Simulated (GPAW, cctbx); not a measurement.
# Reading charge transfer from structure factors

Tl2IBrF6, Fm-3m (no. 225), a = 9.9859 Å, b = 9.9859 Å, c = 9.9859 Å, α = 90.00°, β = 90.00°, γ = 90.00°.

| atom | mult. | x | y | z |
| --- | --- | --- | --- | --- |
| Tl1 | 8 | 1/4 | 1/4 | 3/4 |
| I1 | 4 | 0 | 0 | 0 |
| Br1 | 4 | 1/2 | 0 | 0 |
| F1 | 24 | 0.2050 | 0 | 0 |

The start was made by putting kin elements into a known structure type; the compound need not exist, or be stable, in this form.

Absolute values of the static structure factors of the conventional cell from DFT (PBE, GPAW) against free spherical atoms, in electrons:

| hkl | d (Å) | free atoms | crystal |
| --- | --- | --- | --- |
| 111 | 5.765 | 124.49 | 122.30 |
| 020 | 4.993 | 210.94 | 208.72 |
| 022 | 3.530 | 853.63 | 851.05 |
| 131 | 3.011 | 50.01 | 48.38 |
| 222 | 2.883 | 419.71 | 424.68 |
| 040 | 2.497 | 959.84 | 962.86 |
| 133 | 2.291 | 5.01 | 6.88 |
| 042 | 2.233 | 235.41 | 235.60 |
| 242 | 2.038 | 723.51 | 723.22 |
| 333 | 1.922 | 47.68 | 49.68 |

**Question.** Which way does charge move, and which reflections show it best?

Project each element's phase sum on the total phase. |F| rises if density moves to atoms that scatter in phase and falls if it moves to atoms that scatter against it; the rule is for low angles, since changes of shape take over beyond. Where all elements are in phase the terms compete, and the compactness of the donor's and the acceptor's density matters too.

| hkl | Tl in phase | I in phase | Br in phase | F in phase | change (e) | (%) |
| --- | --- | --- | --- | --- | --- | --- |
| 111 | 0.0 | +4.0 | -4.0 | +6.7 | -2.19 | -1.8 |
| 020 | +8.0 | -4.0 | -4.0 | -9.2 | -2.22 | -1.1 |
| 022 | +8.0 | +4.0 | +4.0 | -5.5 | -2.58 | -0.3 |
| 131 | 0.0 | +4.0 | -4.0 | -1.5 | -1.62 | -3.2 |
| 222 | +8.0 | -4.0 | -4.0 | +20.3 | +4.96 | +1.2 |
| 040 | +8.0 | +4.0 | +4.0 | +19.4 | +3.01 | +0.3 |
| 133 | 0.0 | -4.0 | +4.0 | +9.8 | +1.88 | +37.5 |
| 042 | +8.0 | -4.0 | -4.0 | -4.6 | +0.19 | +0.1 |

Low-angle reflections that set elements apart and change by more than 0.05 e: 111, 020, 022, 131, 222, 133 and 042. The signs fit a gain of density on Br and F and a loss on Tl and I, apart from 042. The best witness is 133, +37.5 %, where Br enters with +4.0. The real-space density agrees: Voronoi charges Tl +0.41, I +0.70, Br -0.35, F -0.20 e. The shortest bond, I–F, has Δρ = 0.00 e/Å³ at its midpoint, low for a shared bond; with the charge transfer this is a polar contact.

Run times and hardware (Tl2IBrF6), on shared hosts:

| program | run | level | atoms | k-mesh | cutoff | hardware | wall time |
| --- | --- | --- | --- | --- | --- | --- | --- |
| GPAW | relaxation | PBE | 10 | 3×3×3 | 900 eV | 4 MPI ranks of AMD EPYC 7R43 (Zen 3) | 3.9 min |
| GPAW | SCF and density | PBE | 10 | 4×4×4 | 550 eV | 4 MPI ranks of AMD EPYC 7R43 (Zen 3) | 26 s |
| cctbx | structure factors | – | – | – | – | 1 thread of AMD EPYC 7R43 (Zen 3) | 0.4 s |

Each time is that of one step. Some steps read the files of earlier runs, which need not all be listed here.
